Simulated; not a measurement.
## Simulated STM of Hf2CS2 MXene, 3 layers, AB

What would an STM show on Hf2CS2 MXene, 3 layers, AB at several biases?

Program: an electronic-structure code. Level of theory: plane-wave DFT, PBE-D4, built-in PAW, in the first sound run; inputs show where later runs differ. Results are calculated unless marked as measured.

### Step 1. The starting structure

The cell holds 15 atoms: 6 S, 6 Hf and 3 C. Cell: a = 3.289 Å, b = 3.289 Å, c = 80.361 Å, α = 90.0°, β = 90.0°, γ = 120.0°. Vacuum lies along c.

### Step 2. Relaxation

The starting cell is a guess, so the in-plane lattice and the atoms are relaxed first, with the slab cut off from its images along the normal.

input.yaml

```yaml
crystal:
  lattice:
    - [3.289, 0.0, 0.0]
    - [-1.6445, 2.848357553, 0.0]
    - [0.0, 0.0, 80.3608955895]
  atoms:
    - { symbol: S, position: [0.3333333333, 0.6666666667, 0.3465615931] }
    - { symbol: Hf, position: [0.6666666667, 0.3333333333, 0.3691148197] }
    - { symbol: C, position: [0.0, 0.0, 0.3852638654] }
    - { symbol: Hf, position: [0.3333333333, 0.6666666667, 0.4014129111] }
    - { symbol: S, position: [0.6666666667, 0.3333333333, 0.4239661377] }
    - { symbol: S, position: [0.6666666667, 0.3333333333, 0.4612977277] }
    - { symbol: Hf, position: [0.0, 0.0, 0.4838509543] }
    - { symbol: C, position: [0.3333333333, 0.6666666667, 0.5] }
    - { symbol: Hf, position: [0.6666666667, 0.3333333333, 0.5161490457] }
    - { symbol: S, position: [0.0, 0.0, 0.5387022723] }
    - { symbol: S, position: [0.3333333333, 0.6666666667, 0.5760338623] }
    - { symbol: Hf, position: [0.6666666667, 0.3333333333, 0.5985870889] }
    - { symbol: C, position: [0.0, 0.0, 0.6147361346] }
    - { symbol: Hf, position: [0.3333333333, 0.6666666667, 0.6308851803] }
    - { symbol: S, position: [0.6666666667, 0.3333333333, 0.6534384069] }
  periodic: [true, true, false]
kpoints:
  mp_grid: { grid: [10, 10, 1] }
hamiltonian:
  xc: pbe
  dispersion: d4
scf:
  occupations: { method: fermi_dirac, width: 0.05 }
  convergence: { dr2_threshold: 1.0e-09 }
relax:
  f_tol: 0.015
  max_steps: 90
  cell: {}
output:
  write_potential: true
  write_density: true
  volumetric_format: npy
```

The run is started by

```sh
dft run input.yaml --threads 4 --pin off --max-ram 6144MiB --backend cpu --events-out ev --progress --plain --runs-dir out
```

Numbers of over 12 decimals in the logs are rounded to 6 here.

Log:

```text
Warning: relax.cell: scf.convergence.dr2_threshold = 1e-9 eV is looser than the 1.24856655893e-10 eV advised for a relaxation that steers and ends on the stress (1e-10 eV for each atom of the cell: 15, times the square of relax.cell.stress_2d_tol = 0.05 N/m over 34.7 Å (the atoms' height at the walk's start and 5 Å past either face), 1.443e-2 GPa, over a crystal's default 0.05). What an SCF threshold leaves in a stress goes as its square root, and in the free energy as the threshold itself, and one threshold admits the most on a small cell: [figures from the program's tests cut] Set scf.convergence.dr2_threshold to 1.24856655893e-10 eV or tighter. [rest of the remark cut]
Engine: dft, aarch64-unknown-linux-gnu
Pseudopotentials: kind: paw
Pseudopotential: S, paw, valence charge 6, recommended cutoff 420 eV (normal), S.paw
Pseudopotential: Hf, paw, valence charge 26, recommended cutoff 420 eV (normal), Hf.paw
Pseudopotential: C, paw, valence charge 4, recommended cutoff 420 eV (normal), C.paw
Functional definition: PBE
  parameter kappa = 0.804
  parameter beta = 0.066725
  exchange = pbe_x(kappa = kappa, mu = beta*pi^2/3)
  correlation = pbe_c(beta = beta)
Crystal: 15 atoms, lattice volume = 752.841 Å³
Basis set: ecut = 420 eV, 14981 PW (Γ), exchange–correlation on 48×48×1080 points (8 copies of the dense FFT grid, shifted against one another)
Bands: 123, of which v1, the nominal top of the filled ones, is band 102 counted from 1 (101 counted from 0)
Symmetry: 6 space group operations
Space group: P3m1 (ITA 156), of the structure as read, at distance tolerance 9.1e-5 Å
k-points: 14 of 100 (time reversal used)
Non-local potential: S, projectors of the file, l = 0: 2, l = 1: 2, l = 2: 2
Non-local potential: Hf, projectors of the file, l = 0: 3, l = 1: 2, l = 2: 2, l = 3: 3
Non-local potential: C, projectors of the file, l = 0: 2, l = 1: 2, l = 2: 1
PAW form: soft (Blöchl's): semilocal exchange-correlation on the pseudo side does not see the compensation charge
PAW one-centre angular grid: S, 110 points (default); XC on 64 Gauss nodes
PAW one-centre angular grid: Hf, 590 points (default); XC on 64 Gauss nodes
PAW one-centre angular grid: C, 110 points (default); XC on 64 Gauss nodes
Initial density: superposition of atomic densities (neutral atoms: chi_scale 0, normalization atom), corrected by the library's trained network
Initial wavefunctions: pseudopotential atomic-orbital guess
Functional: x = pbe(κ = 0.804, μ = 0.219515), c = pbe(β = 0.066725)
SCF iter   1: F=—  HF=-100513.469234 eV  |F-HF|=—  |Δ(HF+E_count)|=         —  Δρ=2.30e-3  dr2=1.70e-1  ethr=1.77e-3  ⟨swp⟩=10.9  Hψ=10106  notcnv=0  defer=101
preconditioner: auto → LDOS  [metal: Δε(μ)=0.025 eV  Ē_g=16.178 eV  σ=0.050 eV  W_gap=0.12  n_scr=56 (ndim 8)  ℏωp=18.8 eV  f_vac=0.654  D(μ)=4.63/eV (n_scr^D=26)  β→1.0]
SCF iter   2: F=—  HF=-100513.478749 eV  |F-HF|=—  |Δ(HF+E_count)|=   9.51e-3  Δρ=2.25e-3  dr2=7.68e-2  ethr=8.32e-5  ⟨swp⟩=3.7  Hψ=4289  notcnv=0  defer=172
SCF iter   3: F=—  HF=-100513.460827 eV  |F-HF|=—  |Δ(HF+E_count)|=   1.79e-2  Δρ=3.96e-4  dr2=4.02e-3  ethr=3.77e-5  ⟨swp⟩=3.4  Hψ=3838  notcnv=0  defer=172
SCF iter   4: F=—  HF=-100513.460356 eV  |F-HF|=—  |Δ(HF+E_count)|=   4.71e-4  Δρ=1.14e-4  dr2=3.64e-4  ethr=1.97e-6  ⟨swp⟩=3.9  Hψ=4060  notcnv=0  defer=172
SCF iter   5: F=—  HF=-100513.460396 eV  |F-HF|=—  |Δ(HF+E_count)|=   3.98e-5  Δρ=3.18e-5  dr2=1.64e-5  ethr=1.79e-7  ⟨swp⟩=3.0  Hψ=3594  notcnv=0  defer=172
SCF iter   6: F=—  HF=-100513.460368 eV  |F-HF|=—  |Δ(HF+E_count)|=   2.82e-5  Δρ=9.90e-6  dr2=1.21e-6  ethr=8.02e-9  ⟨swp⟩=3.4  Hψ=4226  notcnv=0  defer=172
SCF iter   7: F=—  HF=-100513.460369 eV  |F-HF|=—  |Δ(HF+E_count)|=   9.46e-7  Δρ=3.16e-6  dr2=9.43e-8  ethr=5.91e-10  ⟨swp⟩=3.6  Hψ=4299  notcnv=0  defer=172
SCF iter   8: F=—  HF=-100513.460369 eV  |F-HF|=—  |Δ(HF+E_count)|=   2.04e-7  Δρ=1.03e-6  dr2=9.00e-9  ethr=4.62e-11  ⟨swp⟩=3.1  Hψ=4093  notcnv=0  defer=172
SCF iter   9: F=-100513.460369 eV  HF=-100513.460369 eV  |F-HF|=3.70e-9  |Δ(HF+E_count)|=   4.30e-8  Δρ=2.70e-7  dr2=8.53e-10  ethr=1.00e-12  ⟨swp⟩=14.5  Hψ=19231  notcnv=0
SCF 1 converged in 9 iterations: F = -100513.460369 eV  dr2 = 8.53e-10
  greatest PAW one-centre occupation: 0.998 electrons in one spin orbital (limit 2), on the Hf atom at site 13 (counted from 0), in its partial waves of l = 0
relax step   1: F+E_penalty+E_count = -100513.46036908 eV  Δ(F+E_penalty+E_count) = +0.000e0 eV  max|allowed force component| = 2.145e0 eV/Å  Δτ_max = 0.0000 Å  P = +13.388 N/m  Ω = 752.841 Å³  fix = [c, alpha, beta]  reactions: c +0.000 N/m  (9 SCF iters, accepted)
Crystal: 15 atoms, lattice volume = 779.989 Å³
Basis set: ecut = 420 eV, 15413 PW (Γ), exchange–correlation on 48×48×1080 points (8 copies of the dense FFT grid, shifted against one another)
Initial density: handed on by an earlier stage of this run
Initial wavefunctions: those handed on with the density
iter 1 solved again at ethr=3.42e-4 eV; its pass at ethr=3.10e-3 eV (dr2=6.98e-1 eV) is discarded
SCF iter   1: F=—  HF=-100515.198646 eV  |F-HF|=—  |Δ(HF+E_count)|=         —  Δρ=7.36e-3  dr2=7.15e-1  ethr=3.42e-4  ⟨swp⟩=5.6  Hψ=11008  notcnv=0  defer=7
preconditioner: auto → LDOS  [insulator: Δε(μ)=0.202 eV  Ē_g=16.328 eV  σ=0.050 eV  W_gap=0.60  n_scr=96 (ndim 8)  ℏωp=18.4 eV  f_vac=0.665  D(μ)=1.28/eV (n_scr^D=12)  ε∞_Penn≈2.3  β→1.0]
SCF iter   2: F=—  HF=-100515.544632 eV  |F-HF|=—  |Δ(HF+E_count)|=   3.46e-1  Δρ=1.20e-2  dr2=2.22e0  ethr=3.42e-4  ⟨swp⟩=5.6  Hψ=4654  notcnv=0  defer=5  recentre
SCF iter   3: F=—  HF=-100515.039743 eV  |F-HF|=—  |Δ(HF+E_count)|=   5.05e-1  Δρ=2.30e-3  dr2=6.04e-2  ethr=3.42e-4  ⟨swp⟩=4.4  Hψ=3734  notcnv=0  defer=168
SCF iter   4: F=—  HF=-100515.032737 eV  |F-HF|=—  |Δ(HF+E_count)|=   7.01e-3  Δρ=6.02e-4  dr2=5.87e-3  ethr=2.96e-5  ⟨swp⟩=3.1  Hψ=3594  notcnv=0  defer=168
SCF iter   5: F=—  HF=-100515.032150 eV  |F-HF|=—  |Δ(HF+E_count)|=   5.87e-4  Δρ=1.83e-4  dr2=4.41e-4  ethr=2.88e-6  ⟨swp⟩=3.1  Hψ=3441  notcnv=0  defer=168
SCF iter   6: F=—  HF=-100515.032135 eV  |F-HF|=—  |Δ(HF+E_count)|=   1.48e-5  Δρ=7.29e-5  dr2=9.03e-5  ethr=2.16e-7  ⟨swp⟩=3.3  Hψ=3731  notcnv=0  defer=168
SCF iter   7: F=—  HF=-100515.031944 eV  |F-HF|=—  |Δ(HF+E_count)|=   1.91e-4  Δρ=2.28e-5  dr2=4.93e-6  ethr=4.43e-8  ⟨swp⟩=3.4  Hψ=3456  notcnv=0  defer=168
SCF iter   8: F=—  HF=-100515.031892 eV  |F-HF|=—  |Δ(HF+E_count)|=   5.24e-5  Δρ=1.12e-5  dr2=2.17e-6  ethr=2.42e-9  ⟨swp⟩=3.5  Hψ=4177  notcnv=0  defer=168
[...]
relax step  11: F+E_penalty+E_count = -100515.33241314 eV  Δ(F+E_penalty+E_count) = -1.464e-2 eV  max|allowed force component| = 1.171e-2 eV/Å  Δτ_max = 0.0000 Å  P = +0.150 N/m  Ω = 811.919 Å³  fix = [c, alpha, beta]  reactions: c +0.000 N/m  stress off target by 1.50e-1 N/m on what of the cell is left free  SCF on the basis re-selected at this cell (its energy is not comparable with the rows above)  (7 SCF iters)
relax step  12: F+E_penalty+E_count = -100515.33237150 eV  Δ(F+E_penalty+E_count) = +4.163e-5 eV  max|allowed force component| = 4.322e-3 eV/Å  Δτ_max = 0.0032 Å  P = -0.036 N/m  Ω = 812.410 Å³  energy of the carried Pulay correction = -7.974e-5 eV  fix = [c, alpha, beta]  reactions: c -0.000 N/m  (7 SCF iters, accepted)
iter 1 solved again at ethr=8.92e-7 eV; its pass at ethr=3.10e-3 eV (dr2=1.82e-3 eV) is discarded
SCF iter   1: F=—  HF=-100515.332674 eV  |F-HF|=—  |Δ(HF+E_count)|=         —  Δρ=4.21e-6  dr2=2.09e-7  ethr=8.92e-7  ⟨swp⟩=5.4  Hψ=17600  notcnv=0
eigensolver tolerance schedule: the retry pair's looser diagonalisation over-reported the residual by 8699.19 of it (diagonalisation noise at an unbounded share of the residual, at the tolerance the schedule requests for it); recorded, not acted on — ethr = c·dr2/N_el stays at c = 1.0e-1
preconditioner: auto → LDOS  [metal: Δε(μ)=0.035 eV  Ē_g=16.277 eV  σ=0.050 eV  W_gap=0.17  n_scr=120 (ndim 8)  ℏωp=18.1 eV  f_vac=0.674  D(μ)=3.49/eV (n_scr^D=22)  β→1.0]
SCF iter   2: F=—  HF=-100515.332443 eV  |F-HF|=—  |Δ(HF+E_count)|=   2.30e-4  Δρ=7.46e-6  dr2=9.84e-7  ethr=1.03e-10  ⟨swp⟩=6.6  Hψ=8260  notcnv=0
SCF iter   3: F=—  HF=-100515.332443 eV  |F-HF|=—  |Δ(HF+E_count)|=   1.77e-7  Δρ=2.69e-6  dr2=7.57e-8  ethr=1.03e-10  ⟨swp⟩=3.1  Hψ=3245  notcnv=0
SCF iter   4: F=—  HF=-100515.332443 eV  |F-HF|=—  |Δ(HF+E_count)|=   1.05e-7  Δρ=1.89e-6  dr2=4.27e-8  ethr=3.71e-11  ⟨swp⟩=1.9  Hψ=2697  notcnv=0
SCF iter   5: F=—  HF=-100515.332443 eV  |F-HF|=—  |Δ(HF+E_count)|=   7.28e-8  Δρ=3.22e-7  dr2=1.02e-9  ethr=2.09e-11  ⟨swp⟩=2.7  Hψ=2630  notcnv=0
SCF iter   6: F=—  HF=-100515.332443 eV  |F-HF|=—  |Δ(HF+E_count)|=   1.77e-8  Δρ=4.26e-7  dr2=2.38e-9  ethr=1.00e-12  ⟨swp⟩=17.2  Hψ=16836  notcnv=0
SCF iter   7: F=-100515.332443 eV  HF=-100515.332443 eV  |F-HF|=4.80e-10  |Δ(HF+E_count)|=   5.37e-9  Δρ=2.16e-7  dr2=5.53e-10  ethr=1.00e-12  ⟨swp⟩=8.3  Hψ=12759  notcnv=0
SCF 13 converged in 7 iterations: F = -100515.332443 eV  dr2 = 5.53e-10
relax step  13: F+E_penalty+E_count = -100515.33244324 eV  Δ(F+E_penalty+E_count) = -7.174e-5 eV  max|allowed force component| = 4.331e-3 eV/Å  Δτ_max = 0.0000 Å  P = -0.035 N/m  Ω = 812.410 Å³  fix = [c, alpha, beta]  reactions: c -0.000 N/m  stress off target by 3.55e-2 N/m on what of the cell is left free  SCF on the basis re-selected at this cell (its energy is not comparable with the rows above)  (7 SCF iters)
basis re-selected at this cell: Δ(F+E_penalty+E_count) = -7.174e-5 eV, ΔP = +0.000 N/m vs the last step (what re-selecting the basis moved, of the pressure what is left beyond the Pulay correction that the steps carried, after the strain that the cell walked since its last selection, with what the two solves' SCF thresholds leave and, on support functions, any second-order correction that the steps lacked; it is no m [...]
WARN: The output density's exchange-correlation potential varies sharply where the density is thin. Do not read a vacuum level from v_tot or v_xc, or from such a field of the output density. On a cell that repeats whose density bears no net charge and no dipole along the vacuum's axis use v_es (v_loc + v_h of the components); under efield.dipole_correction with no amplitude use v_es + v_field, which holds any externa [...]
SCF converged after 7 iterations
Free energy (F): -100515.332443 eV
Harris-Foulkes:  -100515.332443 eV  (|F-HF|=4.80e-10)
Internal energy: -100515.305299 eV  (E = F + TS)
E sigma→0 (E₀):  -100515.318871 eV
Entropy (-TS):   -0.027144 eV (-1.810 meV/atom)
Fermi energy:    -6.174459 eV
--- Per-component energies (eV) ---
  E_band       = -4386.585796
  E_kinetic    = 3439.941356
  E_local      = -4362717.439813  (includes V_loc(G=0)·N_el)
  E_nonlocal   = -7211.226892
  E_hartree    = 2177956.943661
  E_xc         = -2530.003615
  E_vxc        = -2304.605007  (∫ρ·V_xc dr)
  E_paw        = -45462.844317  (= ΣΔE_a)
  E_vpaw       = 8492.863231  (= ΣTr[D̂ρ^β])
  E_aug_tail   = 0.000021  (compensation charges beyond the density's cutoff)
  E_ewald      = 2136013.105181
  E_disp       = -3.780882  (pairwise vdW)
  E_smearing   = -0.027144  (= −TS)
  E_closure    = 0.000000  (closes the sum)
  Σ components = -100515.332443   (vs F -100515.332443, Δ=0.00e0)
--- Forces (eV/Å), atoms counted from 1 ---
  atom   1  S     -0.00000000     0.00000000     0.00102393
  atom   2  Hf     0.00000000    -0.00000000    -0.00096939
  atom   3  C      0.00000000    -0.00000000    -0.00127291
  atom   4  Hf    -0.00000000     0.00000000     0.00155204
  atom   5  S      0.00000000    -0.00000000    -0.00011997
  atom   6  S     -0.00000000     0.00000000    -0.00070312
  atom   7  Hf     0.00000000    -0.00000000    -0.00032178
  atom   8  C      0.00000000    -0.00000000     0.00414237
  atom   9  Hf    -0.00000000     0.00000000     0.00052465
  atom  10  S      0.00000000    -0.00000000    -0.00433137
  atom  11  S     -0.00000000     0.00000000    -0.00023187
  atom  12  Hf     0.00000000    -0.00000000     0.00076400
  atom  13  C     -0.00000000     0.00000000     0.00027343
  atom  14  Hf    -0.00000000     0.00000000     0.00095497
  atom  15  S      0.00000000    -0.00000000    -0.00129098
  max |Σ_I F_I| component: 6.00e-6 eV/Å
--- 2D stress c σ (N/m, compression-positive) ---
       -0.035477      -0.000000       0.000000
        0.000000      -0.035477       0.000000
        0.000000       0.000000      -0.000000
  P = ½ c Tr σ = -0.0355 N/m
--- Band table (eV; the first three rows and the last of 14) ---
  k-point 0: bands = [... 98 lower, -5.6971, -5.6971, -5.6717, -5.6717, -4.5825, -4.5825, -4.5456, -4.5456, ... 17 higher]
  k-point 1: bands = [... 98 lower, -6.2427, -6.1565, -6.1378, -6.1106, -4.7657, -4.7115, -4.6911, -4.1311, ... 17 higher]
  k-point 2: bands = [... 98 lower, -6.6820, -6.6813, -6.6655, -6.4832, -5.4265, -5.3415, -5.2748, -3.5216, ... 17 higher]
  k-point 13: bands = [... 98 lower, -8.2280, -8.1686, -8.0587, -7.8044, -3.7419, -3.6925, -3.6021, -3.5857, ... 17 higher]
  the weakly bound empty levels are not read free of the cell's end (no_gap_told)
--- Relaxed structure (11 steps of the walk, 10 accepted, 2 SCFs on fresh bases) ---
  F+E_penalty+E_count = -100515.33244324 eV   max|allowed force component| = 4.331e-3 eV/Å   (the final SCF, on the basis selected at the relaxed cell)
  cell:  # Å, volume = 812.4104 Å³
    - [3.416646, 0.0, 0]
    - [-1.708323, 2.958903, 0]
    - [0, 0, 80.3608955895]
  atoms:
    - { symbol: S, position: [0.333333, 0.666667, 0.353856] }
    - { symbol: Hf, position: [0.666667, 0.333333, 0.373231] }
    - { symbol: C, position: [-2.369281839887089e-18, -1.396436878936287e-17, 0.389612] }
    - { symbol: Hf, position: [0.333333, 0.666667, 0.405968] }
    - { symbol: S, position: [0.666667, 0.333333, 0.425323] }
    - { symbol: S, position: [0.666667, 0.333333, 0.466608] }
    - { symbol: Hf, position: [-1.0766720292674128e-17, -1.63636369187306e-17, 0.485901] }
    - { symbol: C, position: [0.333333, 0.666667, 0.502263] }
    - { symbol: Hf, position: [0.666667, 0.333333, 0.518603] }
    - { symbol: S, position: [-2.1110135450323426e-17, -1.9318898392344693e-17, 0.537922] }
    - { symbol: S, position: [0.333333, 0.666667, 0.572432] }
    - { symbol: Hf, position: [0.666667, 0.333333, 0.591790] }
    - { symbol: C, position: [-4.2418674845339825e-17, -2.5407052505206516e-17, 0.608124] }
    - { symbol: Hf, position: [0.333333, 0.666667, 0.624503] }
    - { symbol: S, position: [0.666667, 0.333333, 0.643865] }
```

It took 13 min on 4 threads of Arm Neoverse V1, shared host; peak memory 2.6 GiB.

Relaxation path:

```tsv
step	energy less that of the first step (eV)	largest force component (eV/Å)	volume (Å³)
1	0.0000	2.1450	752.84
2	-1.5715	0.8867	779.99
3	-1.1849	1.8174	838.74
4	-1.8035	0.0545	809.24
5	-1.8200	0.0315	809.58
6	-1.8408	0.0235	809.91
7	-1.8542	0.0487	811.07
8	-1.8572	0.0345	811.93
9	-1.8573	0.0325	812.03
10	-1.8574	0.0127	811.92
11*	-1.8720	0.0117	811.92
12	-1.8720	0.0043	812.41
13*	-1.8721	0.0043	812.41
```

Relaxation steps marked * repeat the geometry before them on a plane-wave basis chosen anew for their cell, so energy and pressure can jump there. Relaxation step 3 was tried and not accepted.

Forces are held to the 6 operations that the run works with; a distortion that breaks them can't arise in this run.

```tsv
cell as run	before	after	change
a (Å)	3.289	3.417	+3.9 %
b (Å)	3.289	3.417	+3.9 %
```

The atoms that moved most (Å, along periodic axes as changes of fractional coordinates times the final cell, across vacuum about the mean position):

```tsv
atom	dx	dy	dz	length
S15	0.000	0.000	-0.769	0.769
S1	0.000	0.000	0.586	0.586
Hf12	0.000	0.000	-0.546	0.546
C13	0.000	0.000	-0.531	0.531
Hf14	0.000	0.000	-0.513	0.513
S6	0.000	0.000	0.427	0.427
Hf4	0.000	0.000	0.366	0.366
C3	0.000	0.000	0.349	0.349
```

Numbers from this step:

```yaml
energy_at_zero_smearing: -100515.3189 eV
```

The lattice constant a goes from 3.289 to 3.417 Å.

(Continued in part 2 of 3.)

[Logs are printed without paths, hosts, clocks, repeated set-up lines and the standing remarks that a program may print on its own settings, such as how far it seeks lower states.]

[Hosts, paths, dates, database ids (printed as entryN), source tags and the programs' standing remarks are cut or masked in the printed files.]
